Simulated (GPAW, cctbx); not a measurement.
# How far are the atoms of AlGa2 from free atoms?

Question: by how much does bonding change the X-ray structure factors of AlGa2, how firmly does DFT give the change, and what does a routine refinement make of it?

The start was made by putting kin elements into a known structure type; the compound need not exist, or be stable, in this form. All numbers below are calculated.

## Step 1: Relax the structure

The density hangs on the geometry, so cell and atoms are relaxed first, with the symmetry held. The cutoff is set higher than for the density because stress converges slowly with plane waves.

Settings: GPAW 26.7.0, PBE, 570 eV, 5×5×5 k-points, Fermi–Dirac width 0.05 eV, BFGS to 0.03 eV/Å.

```text
cell
1.0
     0.000000000   -3.176000000    0.000000000
     3.176000000    0.000000000    0.000000000
    -1.588000000    1.588000000    4.708000000
Ga Al
2 1
Direct
0.693400000 0.693400000 0.386800000
0.306600000 0.306600000 0.613200000
0.000000000 0.000000000 0.000000000
```

```console
$ OMP_NUM_THREADS=1 mpirun -n 4 gpaw python run.py > gpaw.log
```

```text
BFGS:    0       -8.588139        2.020654
BFGS:    1       -8.797122        1.594627
BFGS:    2       -9.235664        0.436382
BFGS:    3       -9.270444        0.257678
...
BFGS:   15       -9.474956        0.202956
BFGS:   16       -9.484772        0.104094
BFGS:   17       -9.487784        0.018026
cell  3.5133 3.5133 5.0468  110.37 110.37 90.00
volume 54.224 A^3, largest force 0.004 eV/A, largest stress 0.16 GPa
```

The cell moved far, while the k-mesh and basis were chosen for the start, so the final shape may be somewhat biased.

After 17 steps the volume has changed by +14.2 % and the energy by -0.900 eV; the largest stress left is 0.16 GPa. It took 44 s on 4 cores of AMD EPYC 7R13 Processor (Zen 3) (shared host), peak memory 0.85 GiB.

Relaxed structure: I4/mmm (no. 139), a = 3.5133 Å, b = 3.5133 Å, c = 8.7860 Å, α = 90.00°, β = 90.00°, γ = 90.00°.

```csv
atom,mult.,x,y,z
Ga1,4,1/2,1/2,0.1660
Al1,2,0,0,0
```

## Step 2: Density and charge transfer

X-rays see the whole electron density, so the PAW density is rebuilt with its core regions. Subtracting spherical free atoms from the same code cancels the cores and leaves the deformation density Δρ, the part due to bonding.

Settings: PBE, 450 eV, 6×6×6 k-points, Fermi–Dirac width 0.05 eV; primitive cell of 3 atoms.

```console
$ OMP_NUM_THREADS=1 mpirun -n 4 gpaw python run.py > gpaw.log
```

```text
|iter:   1|       0s |   -9.346312 | -0.57 |       |
|iter:   2|       0s |   -9.344317 | -2.69 | -1.03 |
|iter:   3|       0s |   -9.313901 | -3.25 | -1.05 |
...
|iter:   6|       1s |   -9.312100c| -6.12 | -2.91 |
|iter:   7|       1s |   -9.312099c| -7.89c| -3.97 |
|iter:   8|       1s |   -9.312100c| -8.63c| -4.64c|
```

```text
gpts.py:43: UserWarning: Initial realspace grid (18,18,25) inconsistent with symmetries.
gpts.py:43: UserWarning: Initial realspace grid (18,18,25) inconsistent with symmetries.
gpts.py:43: UserWarning: Initial realspace grid (18,18,25) inconsistent with symmetries.
gpts.py:43: UserWarning: Initial realspace grid (18,18,25) inconsistent with symmetries.
gpts.py:70: UserWarning: Using symmetrized grid: (25,25,25).
gpts.py:70: UserWarning: Using symmetrized grid: (25,25,25).
gpts.py:70: UserWarning: Using symmetrized grid: (25,25,25).
gpts.py:70: UserWarning: Using symmetrized grid: (25,25,25).
grid (50, 50, 50)  electrons 75.000  moved by bonding 0.359 e
deformation density beyond 0.5 A of the nuclei: max 0.021, min -0.043 e/A^3
atom        x       y       z   Voronoi charge  moment
Ga1    0.6660  0.6660  0.3320     -0.005       0.00
Ga2    0.3340  0.3340  0.6680     -0.005       0.00
Al3    0.0000  0.0000  0.0000      0.010       0.00
mean inner potential of superposed free atoms 17.720 V
total magnetic moment 0.000 muB
```

Deformation density in a plane through the shortest contact of the Ga atom at the origin, in 0.01 e/Å³ (clipped at ±99); x from -1.6 to 4.5 Å, y from 2.4 down to -2.4 Å:

```text
  .   .  -3  -1   2   0  -4   .   .  -4  -1   1   0  -4   .   .
 -3  -3  -3   0   2   1  -3  -4  -4  -3   0   2   1  -2  -4  -3
 -1  -1   0   1   2   1   0  -1  -1   1   2   2   2   1  -1  -2
  2   2   2   2   1   1   1   1   2   2   1   1   1   2   2   1
  2   2   1  -1  -3  -2   0   2   2   0  -2  -3  -2   0   2   2
  1   1  -2  -4   .  -4  -1   2   1  -2  -3   .  -3  -2   1   2
  1   1  -3   .   .   .  -2   2   1  -2   .   .   .  -3   1   2
  1   1  -2  -3   .  -4  -1   2   1  -2  -3   .  -3  -2   1   2
  2   2   1  -2  -3  -2   0   2   2   1  -2  -3  -2   0   1   2
  2   2   2   2   1   1   1   1   2   2   1   1   1   2   2   1
 -1  -1   1   2   2   1   0  -1  -1   1   2   2   2   1  -1  -1
 -3  -3  -2   1   2   0  -3  -4  -4  -2   1   2   0  -3  -4  -3
  .   .  -3   0   2   0  -4   .   .  -4   0   1  -1  -4   .   .
```

Atoms in or within 0.15 Å of the plane: Ga (0.0, 0.0), Al (2.9, 0.0) Å. Dots mark points within about 0.45 Å of a nucleus; large values next to them are atomic features.

Hardly any net charge crosses the Voronoi midplanes, which need not mean no transfer: free-atom tails already reach into the neighbours' cells. Along the shortest contact from the Ga atom at the map's origin, Ga–Al at 2.88 Å, Δρ is +0.02 e/Å³ at the midpoint: little piles up between the atoms, as is usual in a metallic crystal, which this run finds. At the midpoints of other shortest contacts it is +0.01 (Ga–Ga, 2.89 Å) e/Å³. Point values carry grid noise of about 0.01 e/Å³. The run needed 8 iterations, 7.3 s.

## Step 3: Structure factors

The Fourier components of Δρ, added to those of the free atoms, give the static X-ray structure factors; the Mott–Bethe relation turns them into the Fourier components V of the potential that fast electrons feel.

```text
static structure factors of the conventional cell: F in electrons, V (Mott-Bethe) in volts
   h  k  l      d  |F| table  |F| free   |F| DFT   change   |V| free  |V| DFT  change %
   0  0  2  4.3930    33.712    33.690    33.671   -0.018     1.127    1.142      1.3
   1  0  1  3.2622    33.701    33.696    33.722    0.026     1.244    1.233     -0.9
   1  1  0  2.4843   117.816   117.719   117.426   -0.293     8.420    8.497      0.9
   1  0  3  2.2496   114.239   114.013   113.591   -0.421     7.695    7.785      1.2
   0  0  4  2.1965    31.831    31.705    31.849    0.144     1.252    1.222     -2.4
   1  1  2  2.1625    29.541    29.413    29.460    0.046     1.118    1.109     -0.8
   2  0  0  1.7567   104.145   103.686   103.497   -0.189     6.040    6.065      0.4
   1  1  4  1.6455    28.348    28.161    28.163    0.001     1.108    1.108     -0.0
   2  0  2  1.6311    26.320    26.144    26.156    0.011     1.004    1.002     -0.1
   1  0  5  1.5716    24.874    24.710    24.702   -0.008     0.935    0.936      0.1
   2  1  1  1.5467    26.528    26.359    26.352   -0.007     1.022    1.022      0.1
   0  0  6  1.4643    95.284    94.849    94.896    0.047     4.994    4.990     -0.1
   2  1  3  1.3845    92.324    91.924    92.053    0.129     4.704    4.694     -0.2
   2  0  4  1.3719    25.598    25.467    25.469    0.003     0.985    0.984     -0.0
```

The largest X-ray change is -0.42 e on 103, 0.4 % of |F|. For electrons V goes as (Z − F)/g², so a change of F counts against Z − F, which is small at low angle and wherever the atoms' terms cancel: |V| of 004 moves by -2.4 % (1.25 to 1.22 V) against +0.5 % in |F|. The last three rows still change by up to 0.13 e; the table stops while the angles are still low. The tabulated Hartree–Fock atoms differ from the free DFT atoms by up to 0.46 e, so the choice of reference atom matters too.

## Step 4: Which functional?

The same geometry is run with other functionals, to see whether the bonding signal is larger than the spread between approximations. Free atoms are LDA for LDA and PBE otherwise, meta-GGAs and hybrids keep PBE cores; hybrids take a coarser mesh, so PBE is repeated on it.

| run | ΔF 103 (e) | ΔF 110 (e) | ΔF 200 (e) | q(Ga) (e) | moved (e) | time |
| --- | --- | --- | --- | --- | --- | --- |
| PBE | -0.421 | -0.293 | -0.189 | -0.005 | 0.359 | 7.3 s |
| LDA | -0.388 | -0.257 | -0.198 | -0.010 | 0.333 | 6.2 s |
| r2SCAN | -0.492 | -0.335 | -0.213 | -0.018 | 0.410 | 11 s |
| PBE0 4×4×4 | -0.501 | -0.395 | -0.195 | -0.010 | 0.406 | 12 min |
| PBE 4×4×4 | -0.427 | -0.322 | -0.175 | -0.007 | 0.368 | 5.9 s |
| PBE 150 eV (unsound) | -0.419 | -0.292 | -0.187 | -0.003 | 0.360 | 4.5 s |

At the base's settings ΔF(103) spans -0.492 to -0.388 e, a spread of 25 % of the PBE value; over the three listed reflections the spread is at most 27 %, so the sign holds and the size hangs on the functional. Like for like on the coarse mesh, ΔF(103) goes from -0.427 e (PBE) to -0.501 e (PBE0), at 126 times the time; the mesh alone moves PBE by -0.006 e. The run marked unsound (cutoff far too low) misses ΔF(103) by 0.002 e. The hybrid runs use crystal symmetry and a single coarse mesh, with no separate check of either. Times are from shared hosts.

## Step 5: What a spherical-atom refinement makes of it

Routine crystallography fits spherical atoms. To see the bias, intensities are simulated from tabulated atoms plus the DFT change ΔF, so that bonding alone can misfit (2490 reflections of the full sphere, merged to the counts below, to 0.45 Å, 1.5 % proportional noise plus counting noise, assumed isotropic U as listed, Δρ smeared by the mean U) and refined with cctbx over different ranges.

| range | data | R1 | GooF | U Ga1 (true 0.0033) | U Al1 (true 0.0044) | largest shift (Å) | Δρ max, min (e/Å³) |
| --- | --- | --- | --- | --- | --- | --- | --- |
| all data | 218 | 0.0040 | 0.97 | 0.0033 | 0.0044 | 0.0001 | 0.19, -0.21 |
| low resolution, d > 0.84 | 42 | 0.0043 | 1.02 | 0.0032 | 0.0042 | 0.0001 | 0.08, -0.14 |
| high order, d < 0.75 | 160 | 0.0038 | 0.95 | 0.0033 | 0.0044 | 0.0001 | 0.18, -0.13 |
| occupancies free, d > 0.7 | 68 | 0.0041 | 1.01 | 0.0033 | 0.0045 | 0.0001 | 0.10, -0.13 |

With all data GooF is 0.97, so at this noise the bonding hardly shows; the top residual peak, near noise level, lies 0.42 Å from Ga and 2.51 Å from Al. No U is off by more than 3 s.u. at low resolution. With Ga1 held at 1 and the scale free, the other occupancies refine to Al1 1.002(0.003), within three s.u. of full.

## Step 6: Answer

Bonding moves 0.36 e in the primitive cell of AlGa2 and changes the structure factors of the conventional cell in the table above by at most 0.42 e (103, 0.4 %), and among reflections above 2 % of the strongest by up to 0.5 % (004). The shortest bond, Ga–Al, has Δρ = +0.02 e/Å³ at its midpoint, with no localised bond charge. At the base's settings ΔF(103) spans -0.492 to -0.388 e, a spread of 25 % of the PBE value; over the three listed reflections the spread is at most 27 %, so the sign holds and the size hangs on the functional. With all data GooF is 0.97, so at this noise the bonding hardly shows. Limits: static density, frozen cores, no spin–orbit coupling.

[Outputs are excerpts: Python notices, other lines and further rows are left out; steps that failed or that the build refused (PBEsol, TPSS) are not shown.]

[Logs are printed without paths, hosts, clocks, repeated set-up lines and the standing remarks that a program may print on its own settings, such as how far it seeks lower states.]
